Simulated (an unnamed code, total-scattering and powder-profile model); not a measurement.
**Cell from a noisy scan: MgGaGeH**

Simulated profile: kinematic lines, pseudo-Voigt shape with a Gaussian part from the instrument and a Lorentzian part 0.9λ/(D cos θ) + 4ε tan θ from the sample; no absorption or asymmetry.

Set-up: Mo Kα1+Kα2 X-rays, λ = 0.709319 Å (Kα1); 2° to 25° in steps of 0.013°; instrument width H² = U tan²θ + V tan θ + W with U = 0.00458, V = -0.0015, W = 0.00819 deg²; strongest peak 10000 counts, Poisson noise, background 1 % of it at low angle. The phase is pure MgGaGeH. The structure is made up (other elements in a known structure type) and was relaxed with DFT (r2SCAN) in that symmetry; it need not be stable. Peaks picked from the smoothed scan:

| 2θ (°) | height | FWHM (°) |
| --- | --- | --- |
| 8.457 | 59.2 | 0.167 |
| 11.900 | 17.5 | 0.186 |
| 14.597 | 100.0 | 0.199 |
| 16.925 | 6.2 | 0.203 |
| 20.712 | 68.4 | 0.268 |
| 22.345 | 22.1 | 0.233 |
| 23.874 | 2.1 | 0.251 |

Picked widths are read at half the prominence, so those of peaks with close neighbours or at the end of the range are artefacts. Each line has a Kα2 partner, which isn't picked apart here.

Q: What cell do the peaks give, and how far can it be trusted?

On hexagonal axes (1/d² = 4(h² + hk + k²)/(3a²) + l²/c²) the peaks free of neighbours at other d are 8.457° = 001, 11.900° = 100, 14.597° = 011, 16.925° = 002, 22.345° = 111, 23.874° = 200. Least squares on the picked positions gives a = 3.9577 Å, c = 4.8175 Å, r.m.s. 0.0123° in 2θ. The other picked peaks are weak, overlap or lie at the end of the range, and are left out of the fit. Where Kα1 and Kα2 aren't resolved the maximum lies above the Kα1 position, which biases the cell low.

The simulation used a = 3.9591 Å, c = 4.8193 Å in P3m1, with crystallites of 40 nm and microstrain 0.0002; 8 lines above 0.2 % of the strongest lie in the range and 7 maxima were picked. The fitted edges miss the true ones by up to 0.0018 Å.

In the true structure no condition holds for general hkl: the lattice is primitive. The space group sets no further condition on zones or rows. Absences alone leave P3, P-3, P312, P321, P3m1, P31m, P-31m, P-3m1, P6, P-6, P6/m, P622, P6mm, P-6m2, P-62m and P6/mmm; intensities must choose among them.

Cost of the run (unnamed code, cell relaxation, r2SCAN, MgGaGeH, 4 atoms, k-mesh 8×8×6, cutoff 500 eV): 31 s of wall time on 4 threads of Arm Neoverse V2, shared host.

[A formula made up here can match a known compound.]
